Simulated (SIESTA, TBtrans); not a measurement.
# 17 atomic layers of Ge(001), Ge-terminated, between Pt(100) leads (relaxed at zero bias, lead layers held): electron transport

A study of how the conductance of 17 atomic layers of Ge(001), Ge-terminated, between Pt(100) leads (relaxed at zero bias, lead layers held) changes with the level of theory. The current runs along the third cell vector; the first and last atoms are layers of the leads.

Program: SIESTA 5.4.2 and TBtrans 5.4.2. Level of theory: PBE, numerical atomic orbitals (DZP), PseudoDojo norm-conserving files converted to PSML; other levels are named step by step, in the first sound run; inputs show where later runs differ. Results are calculated unless marked as measured.

Most raw output is cut from this account.

## 1. The structure

The cell holds 43 atoms: 26 Pt and 17 Ge. Its edges and angles: a = 3.970 Å, b = 3.970 Å, c = 50.865 Å, α = 90.0°, β = 90.0°, γ = 90.0°. Regions: left electrode layer, 8 atoms (8 Pt); scattering region, 27 atoms (10 Pt and 17 Ge); right electrode layer, 8 atoms (8 Pt). The structure's axis is c.

## 2. Relaxation with the leads held

The cell was put together by a script, and a conductance hangs on how the channel binds, so the channel relaxes first, in a cell of fixed length. The input lists the atoms that are held; the electrode layers are among them, since they must match the electrode run.

Contents of RELAX.fdf:

```
SystemLabel RELAX
NumberOfAtoms 43
NumberOfSpecies 2
%block ChemicalSpeciesLabel
  1 78 Pt
  2 32 Ge
%endblock ChemicalSpeciesLabel
LatticeConstant 1.0 Ang
%block LatticeVectors
  3.970000 0.000000 0.000000
  0.000000 3.970000 0.000000
  0.000000 0.000000 50.865080
%endblock LatticeVectors
AtomicCoordinatesFormat Ang
%block AtomicCoordinatesAndAtomicSpecies
  0.000000 0.000000 0.992500 1
  1.985000 1.985000 0.992500 1
  1.985000 0.000000 2.977500 1
  0.000000 1.985000 2.977500 1
  0.000000 0.000000 4.962500 1
  1.985000 1.985000 4.962500 1
  1.985000 0.000000 6.947500 1
  0.000000 1.985000 6.947500 1
  0.000000 0.000000 8.932500 1
  1.985000 1.985000 8.932500 1
  1.985000 0.000000 10.917500 1
  0.000000 1.985000 10.917500 1
  0.000000 0.000000 12.658010 2
  1.985000 0.000000 14.130764 2
  1.985000 1.985000 15.603517 2
  0.000000 1.985000 17.076271 2
  0.000000 0.000000 18.549025 2
  1.985000 0.000000 20.021779 2
  1.985000 1.985000 21.494532 2
  0.000000 1.985000 22.967286 2
  0.000000 0.000000 24.440040 2
  1.985000 0.000000 25.912794 2
  1.985000 1.985000 27.385547 2
  0.000000 1.985000 28.858301 2
  0.000000 0.000000 30.331055 2
  1.985000 0.000000 31.803809 2
  1.985000 1.985000 33.276562 2
  0.000000 1.985000 34.749316 2
  0.000000 0.000000 36.222070 2
  1.985000 0.000000 37.962580 1
  0.000000 1.985000 37.962580 1
  0.000000 0.000000 39.947580 1
  1.985000 1.985000 39.947580 1
  1.985000 0.000000 41.932580 1
  0.000000 1.985000 41.932580 1
  0.000000 0.000000 43.917580 1
  1.985000 1.985000 43.917580 1
  1.985000 0.000000 45.902580 1
  0.000000 1.985000 45.902580 1
  0.000000 0.000000 47.887580 1
  1.985000 1.985000 47.887580 1
  1.985000 0.000000 49.872580 1
  0.000000 1.985000 49.872580 1
%endblock AtomicCoordinatesAndAtomicSpecies
XC.Functional GGA
XC.Authors PBE
PAO.BasisSize DZP
PAO.EnergyShift 0.01 Ry
PAO.SplitNorm 0.15
Mesh.Cutoff 200 Ry
ElectronicTemperature 1200 K
Spin non-polarized
MaxSCFIterations 100
SCF.MustConverge false
SCF.DM.Tolerance 0.001
SCF.H.Tolerance 0.01 eV
SCF.Mixer.Method Pulay
SCF.Mixer.Weight 0.1
SCF.Mixer.History 8
WriteMullikenPop 1
%block kgrid.MonkhorstPack
  4 0 0 0.0
  0 4 0 0.0
  0 0 1 0.0
%endblock kgrid.MonkhorstPack
Diag.ParallelOverK true
MD.TypeOfRun Broyden
MD.Steps 14
MD.MaxForceTol 0.1 eV/Ang
MD.MaxDispl 0.15 Ang
Geometry.Must.Converge false
WriteForces true
WriteMDXmol true
%block Geometry.Constraints
  atom [1 -- 8]
  atom [36 -- 43]
%endblock Geometry.Constraints
```

Run with:

```bash
OMP_NUM_THREADS=1 mpirun -n 4 siesta RELAX.fdf > relax.out
```

The job ended after 36 min (4 MPI ranks of Intel Xeon Platinum 8259CL at 2.50GHz (Skylake/Cascade Lake), shared host; peak memory 1.5 GiB).

Relaxation path:

```csv
step,energy less that of the first step (eV)
1,0.0000
2,-0.1785
3,-0.3762
4,-0.3894
5,-0.4049
6,-0.4187
```

The atoms that moved most (Å):

```
atom     dx     dy      dz  length
Ge29  0.000  0.000   0.139   0.139
Ge13  0.000  0.000  -0.138   0.138
Pt12  0.000  0.000   0.068   0.068
Pt30  0.000  0.000  -0.067   0.067
Pt31  0.000  0.000   0.065   0.065
Pt11  0.000  0.000  -0.062   0.062
Ge28  0.000  0.000  -0.036   0.036
Ge26  0.000  0.000  -0.035   0.035
```

This step gave:

```yaml
free_energy: -133664.3991 eV
fermi_energy: -2.892 eV
orbitals: 800
largest_force_component_on_a_free_atom: 0.08492 eV/Å
geometry_steps: 7
```

The path lists 6 of the run's 7 geometries; the energy of the last one is missing from the table. From the first geometry to the last the energy changes by -0.421 eV.

## 3. The electrode

This step: PBE, numerical atomic orbitals (DZP), PseudoDojo norm-conserving files converted to PSML; periodic bulk run (SIESTA 5.4.2).

System of this step: principal layer of the lead. The cell holds 8 atoms: 8 Pt. Its edges and angles: a = 3.970 Å, b = 3.970 Å, c = 7.940 Å, α = 90.0°, β = 90.0°, γ = 90.0°. The structure's axis is c.

The half-infinite leads enter through self-energies, which come from the Hamiltonian of one bulk principal layer. This run also gives the lead's Fermi level, to which the junction is matched.

Contents of ELEC.fdf:

```
SystemLabel ELEC
NumberOfAtoms 8
NumberOfSpecies 2
%block ChemicalSpeciesLabel
  1 78 Pt
  2 32 Ge
%endblock ChemicalSpeciesLabel
LatticeConstant 1.0 Ang
%block LatticeVectors
  3.970000 0.000000 0.000000
  0.000000 3.970000 0.000000
  0.000000 0.000000 7.940000
%endblock LatticeVectors
AtomicCoordinatesFormat Ang
%block AtomicCoordinatesAndAtomicSpecies
  0.000000 0.000000 0.992500 1
  1.985000 1.985000 0.992500 1
  1.985000 0.000000 2.977500 1
  0.000000 1.985000 2.977500 1
  0.000000 0.000000 4.962500 1
  1.985000 1.985000 4.962500 1
  1.985000 0.000000 6.947500 1
  0.000000 1.985000 6.947500 1
%endblock AtomicCoordinatesAndAtomicSpecies
XC.Functional GGA
XC.Authors PBE
PAO.BasisSize DZP
PAO.EnergyShift 0.01 Ry
PAO.SplitNorm 0.15
Mesh.Cutoff 300 Ry
ElectronicTemperature 300 K
Spin non-polarized
MaxSCFIterations 200
SCF.MustConverge true
SCF.DM.Tolerance 0.0001
SCF.H.Tolerance 0.001 eV
SCF.Mixer.Method Pulay
SCF.Mixer.Weight 0.05
SCF.Mixer.History 10
WriteMullikenPop 1
%block kgrid.MonkhorstPack
  8 0 0 0.0
  0 8 0 0.0
  0 0 12 0.0
%endblock kgrid.MonkhorstPack
Diag.ParallelOverK true
TS.HS.Save true
TS.DE.Save true
```

Run with:

```bash
OMP_NUM_THREADS=1 mpirun -n 4 siesta ELEC.fdf > periodic.lead.out
```

Wall time 50 s (4 MPI ranks); peak memory 0.82 GiB.

Numbers from this step:

| Property | Result |
| --- | --- |
| free energy | -28419.9113 eV |
| Fermi energy | -2.060 eV |
| orbitals | 152 |
| largest coupling past the next principal layer | 0 eV |

SIESTA lists orbital radii in bohr. The longest on the lead's atoms, 6.39 bohr, is 3.38 Å, so two such orbitals overlap up to 6.77 Å; the nearest atoms of layers two apart are 10.12 Å apart. The projectors of the pseudopotentials let the Hamiltonian reach a little farther than the overlap.

The open system couples each principal layer to its neighbours alone. The stored Hamiltonian has no element past the next layer.

## 4. The junction at zero bias, case PBE, DZP, periodic

This step: PBE, numerical atomic orbitals (DZP), PseudoDojo norm-conserving files converted to PSML; periodic run of the junction (SIESTA 5.4.2).

System of this step: 17 atomic layers of Ge(001), Ge-terminated, between Pt(100) leads as built, then relaxed. The cell holds 43 atoms: 26 Pt and 17 Ge. Cell: a = 3.970 Å, b = 3.970 Å, c = 50.865 Å, α = 90.0°, β = 90.0°, γ = 90.0°. Regions: left electrode layer, 8 atoms (8 Pt); scattering region, 27 atoms (10 Pt and 17 Ge); right electrode layer, 8 atoms (8 Pt). The structure's axis is c.

The junction runs as a periodic cell, and its Hamiltonian is saved for the transmission.

Contents of DEV.fdf:

```
SystemLabel DEV
NumberOfAtoms 43
NumberOfSpecies 2
%block ChemicalSpeciesLabel
  1 78 Pt
  2 32 Ge
%endblock ChemicalSpeciesLabel
LatticeConstant 1.0 Ang
%block LatticeVectors
  3.970000 0.000000 0.000000
  0.000000 3.970000 0.000000
  0.000000 0.000000 50.865080
%endblock LatticeVectors
AtomicCoordinatesFormat Ang
%block AtomicCoordinatesAndAtomicSpecies
  0.000000 0.000000 0.992500 1
  1.985000 1.985000 0.992500 1
  1.985000 0.000000 2.977500 1
  0.000000 1.985000 2.977500 1
  0.000000 0.000000 4.962500 1
  1.985000 1.985000 4.962500 1
  1.985000 0.000000 6.947500 1
  0.000000 1.985000 6.947500 1
  0.000000 0.000000 8.922336 1
  1.985000 1.985000 8.908315 1
  1.985000 -0.000000 10.855694 1
  0.000000 1.985000 10.985864 1
  0.000000 -0.000000 12.520116 2
  1.985000 0.000000 14.163795 2
  1.985000 1.985000 15.622628 2
  0.000000 1.985000 17.107659 2
  0.000000 -0.000000 18.561516 2
  1.985000 -0.000000 20.030524 2
  1.985000 1.985000 21.495460 2
  0.000000 1.985000 22.966775 2
  -0.000000 0.000000 24.437186 2
  1.985000 0.000000 25.907816 2
  1.985000 1.985000 27.379705 2
  -0.000000 1.985000 28.844948 2
  0.000000 0.000000 30.314204 2
  1.985000 0.000000 31.768749 2
  1.985000 1.985000 33.253785 2
  -0.000000 1.985000 34.713266 2
  -0.000000 -0.000000 36.360703 2
  1.985000 -0.000000 37.895419 1
  0.000000 1.985000 38.027182 1
  0.000000 -0.000000 39.962916 1
  1.985000 1.985000 39.980642 1
  1.985000 0.000000 41.955523 1
  -0.000000 1.985000 41.936301 1
  0.000000 0.000000 43.917580 1
  1.985000 1.985000 43.917580 1
  1.985000 0.000000 45.902580 1
  0.000000 1.985000 45.902580 1
  0.000000 0.000000 47.887580 1
  1.985000 1.985000 47.887580 1
  1.985000 0.000000 49.872580 1
  0.000000 1.985000 49.872580 1
%endblock AtomicCoordinatesAndAtomicSpecies
XC.Functional GGA
XC.Authors PBE
PAO.BasisSize DZP
PAO.EnergyShift 0.01 Ry
PAO.SplitNorm 0.15
Mesh.Cutoff 300 Ry
ElectronicTemperature 300 K
Spin non-polarized
MaxSCFIterations 200
SCF.MustConverge true
SCF.DM.Tolerance 0.0001
SCF.H.Tolerance 0.001 eV
SCF.Mixer.Method Pulay
SCF.Mixer.Weight 0.05
SCF.Mixer.History 10
WriteMullikenPop 1
%block kgrid.MonkhorstPack
  8 0 0 0.0
  0 8 0 0.0
  0 0 2 0.0
%endblock kgrid.MonkhorstPack
%block TS.Elecs
  Left
  Right
%endblock TS.Elecs
%block TS.Elec.Left
  HS ELEC.TSHS
  DM-init bulk
  chemical-potential Left
  semi-inf-direction -A3
  electrode-position 1
  bulk true
  Eta 0.0001 eV
  Out-of-core false
  tbt.Out-of-core false
%endblock TS.Elec.Left
%block TS.Elec.Right
  HS ELEC.TSHS
  DM-init bulk
  chemical-potential Right
  semi-inf-direction +A3
  electrode-position end -1
  bulk true
  Eta 0.0001 eV
  Out-of-core false
  tbt.Out-of-core false
%endblock TS.Elec.Right
%block TS.ChemPots
  Left
  Right
%endblock TS.ChemPots
%block TS.ChemPot.Left
  mu V/2
  contour.eq
    begin
      C-Left
      T-Left
    end
%endblock TS.ChemPot.Left
%block TS.Contour.C-Left
  part circle
  from -120.0 eV + V/2 to -10 kT + V/2
  points 40
  method g-legendre
%endblock TS.Contour.C-Left
%block TS.Contour.T-Left
  part tail
  from prev to inf
  points 10
  method g-fermi
%endblock TS.Contour.T-Left
%block TS.ChemPot.Right
  mu -V/2
  contour.eq
    begin
      C-Right
      T-Right
    end
%endblock TS.ChemPot.Right
%block TS.Contour.C-Right
  part circle
  from -120.0 eV - V/2 to -10 kT - V/2
  points 40
  method g-legendre
%endblock TS.Contour.C-Right
%block TS.Contour.T-Right
  part tail
  from prev to inf
  points 10
  method g-fermi
%endblock TS.Contour.T-Right
TS.Elecs.Neglect.Principal true
TS.Contours.Eq.Pole 2.5 eV
%block TS.Contours.nEq
  neq
%endblock TS.Contours.nEq
%block TS.Contour.nEq.neq
  part line
  from -|V|/2 - 5 kT to |V|/2 + 5 kT
  delta 0.02 eV
  method mid-rule
%endblock TS.Contour.nEq.neq
Diag.ParallelOverK true
SaveElectrostaticPotential true
DM.UseSaveDM true
SolutionMethod diagon
TS.HS.Save true
```

Run with:

```bash
OMP_NUM_THREADS=1 mpirun -n 4 siesta DEV.fdf > periodic.scf0.out
```

It took 43 min on 4 MPI ranks; peak memory 1.9 GiB.

This step gave:

- free energy: -133664.2526 eV
- Fermi energy: -2.917 eV
- orbitals: 800
- lead step: -0.007027 eV

This run is periodic; the leads' self-energies come in only at the next step. Counted from each run's Fermi level, the end layer's on-site energies lie 0.0070 eV from those of the bulk electrode, a small step on average. The largest force on an atom between the electrode layers is 0.34 eV/Å.

## 5. Transmission at zero bias, case PBE, DZP, periodic

This step: PBE, numerical atomic orbitals (DZP), PseudoDojo norm-conserving files converted to PSML; Hamiltonian of the periodic cell between leads' self-energies (TBtrans 5.4.2).

With the Hamiltonian fixed, the transmission follows on an energy grid along the real axis; no further self-consistency is needed.

Contents of TBT.fdf:

```
TS.Voltage 0 eV
TBT.HS DEV.TSHS
%block TBT.k
  14 0 0 0.0
  0 14 0 0.0
  0 0 1 0.0
%endblock TBT.k
%block TBT.Contour.line
  from -1.02 eV to 1.02 eV
  delta 0.04 eV
  method mid-rule
%endblock TBT.Contour.line
TBT.T.Bulk true
TBT.DOS.Gf true
TBT.T.Eig 0
TBT.Elecs.Eta 0.0001 eV
%include DEV.fdf
```

Run with:

```bash
OMP_NUM_THREADS=1 mpirun -n 4 tbtrans TBT.fdf > periodic.tbt0.out
```

It took 9.5 min on 4 MPI ranks; peak memory 0.28 GiB.

This step gave:

```
transmission at the Fermi level : 0.06742
open channels of the lead       : 4.118
conductance                     : 0.06609 G₀
conductance per area            : 3.25e13 S/m²
```

One spin. Transmission against energy, zero at the Fermi level:

```
energy (eV)  transmission
     -1.000         0.241
     -0.920         0.229
     -0.800         0.213
     -0.760         0.238
     -0.720         0.208
     -0.600         0.177
     -0.520         0.124
     -0.440        0.0715
     -0.320        0.0583
     -0.240        0.0683
     -0.160        0.0649
     -0.080        0.0786
     -0.040        0.0612
      0.000        0.0674
      0.040        0.0688
      0.160        0.0556
      0.240        0.0446
      0.320        0.0328
      0.440        0.0458
      0.520        0.0690
      0.600         0.100
      0.720         0.108
      0.800         0.141
      0.920         0.201
      1.000         0.263
```

At the mean Fermi level; k in fractions of b1, b2. Transmission by k, the first 40 of 100 rows:

```
      k1       k2    weight        t
 -0.4286        0    0.0102  0.08524
 -0.3571        0    0.0102  0.03779
 -0.2857        0    0.0102  0.06543
 -0.2143        0    0.0102  0.04029
 -0.1429        0    0.0102   0.2613
-0.07143        0    0.0102    1.343
       0        0  0.005102    1.054
     0.5        0  0.005102  0.05444
 -0.4286  0.07143    0.0102  0.03137
 -0.3571  0.07143    0.0102  0.01108
 -0.2857  0.07143    0.0102  0.04596
 -0.2143  0.07143    0.0102  0.03768
 -0.1429  0.07143    0.0102   0.2656
-0.07143  0.07143    0.0102   0.4016
       0  0.07143    0.0102    1.284
 0.07143  0.07143    0.0102   0.4016
  0.1429  0.07143    0.0102   0.2656
  0.2143  0.07143    0.0102  0.03768
  0.2857  0.07143    0.0102  0.04596
  0.3571  0.07143    0.0102  0.01108
  0.4286  0.07143    0.0102  0.03137
     0.5  0.07143    0.0102  0.00964
 -0.4286   0.1429    0.0102  1.65e-4
 -0.3571   0.1429    0.0102  5.06e-5
 -0.2857   0.1429    0.0102  6.32e-4
 -0.2143   0.1429    0.0102  0.01211
 -0.1429   0.1429    0.0102  0.01419
-0.07143   0.1429    0.0102   0.2471
       0   0.1429    0.0102    0.257
 0.07143   0.1429    0.0102   0.2471
  0.1429   0.1429    0.0102  0.01419
  0.2143   0.1429    0.0102  0.01211
  0.2857   0.1429    0.0102  6.32e-4
  0.3571   0.1429    0.0102  5.06e-5
  0.4286   0.1429    0.0102  1.65e-4
     0.5   0.1429    0.0102  4.09e-5
 -0.4286   0.2143    0.0102  8.79e-7
 -0.3571   0.2143    0.0102  2.63e-6
 -0.2857   0.2143    0.0102  9.97e-5
 -0.2143   0.2143    0.0102  7.69e-4
```

Mulliken DOS an atom, one spin over height of the atomic layer and energy from the Fermi level.

Ten even steps from '_' (0.0 states/eV) to '@' (7.7 states/eV), each cell a mean:
```
____________________________________________
____________________________________________
____________________________________________
____________________________________________
____________________________________________
______________________________..__@@==::::..
__________________________________..________
____________________________________________
____________________________________________
__________________________________________..
..________________________________________..
..______________________________________....
..______________________________________....
..______________________________________....
..______________________________________....
..______________________________________..__
..______________________________________..__
..______________________________________..__
..______________________________________..__
____________________________________________
____________________________________________
____________________________________________
```
Columns: height of the atomic layer (Å) from 8.92 to 41.9 (not evenly spaced); rows upwards: energy from the Fermi level (eV) from -1 to 1.

One spin. Open channels of the lead against energy, zero at the Fermi level:

energy (eV), open channels of the lead and a bar from the least value:
```
   -1.000       3.94 #####################
   -0.920       3.94 #####################
   -0.880       3.98 #####################
   -0.800       3.92 #####################
   -0.720       4.00 #####################
   -0.640       4.12 ######################
   -0.600       4.26 ########################
   -0.520       4.26 ########################
   -0.440       4.26 ########################
   -0.360       4.38 #########################
   -0.320       4.53 ##########################
   -0.240       4.79 ############################
   -0.160       4.99 ##############################
   -0.120       4.89 #############################
   -0.040       4.44 #########################
    0.000       4.12 ######################
    0.040       3.74 ###################
    0.120       3.07 #############
    0.160       2.80 ###########
    0.240       2.45 ########
    0.320       2.37 #######
    0.360       1.88 ###
    0.440       1.87 ###
    0.520       1.58 
    0.600       1.62 
    0.640       1.70 #
    0.720       1.78 ##
    0.800       1.70 #
    0.880       1.70 #
    0.920       1.70 #
    1.000       1.70 #
```

One spin; device region. Table of density of states, device by energy, zero at the Fermi level; read off at these points:

```csv
energy (eV),"density of states, device (states/eV)"
-1.000,8.65
-0.920,9.45
-0.880,10.0
-0.800,8.31
-0.720,8.08
-0.640,8.28
-0.600,10.0
-0.520,8.75
-0.440,8.01
-0.360,8.74
-0.320,9.07
-0.240,9.72
-0.200,12.3
-0.160,10.6
-0.120,9.48
-0.040,9.54
0.000,8.42
0.040,7.93
0.120,7.26
0.160,6.05
0.240,5.02
0.320,5.69
0.360,5.64
0.440,3.36
0.480,58.5
0.520,2.75
0.600,3.00
0.640,3.11
0.720,2.67
0.800,2.65
0.880,2.69
0.920,2.62
1.000,3.06
```

The conductance is 0.0661 G0. By hand: With G0 = 2e²/h = 77.48 µS, G = 0.0661 × 77.48 µS = 5.12 µS, a resistance of 195 kΩ a cell. Per area that is a resistance of 0.0308 Ω µm².

[end of part 1 of 2]

[Logs are printed without paths, hosts, clocks, repeated set-up lines and the standing remarks that a program may print on its own settings, such as how far it seeks lower states.]

[Hosts, paths, dates, database ids (printed as entryN), source tags and the programs' standing remarks are cut or masked in the printed files.]
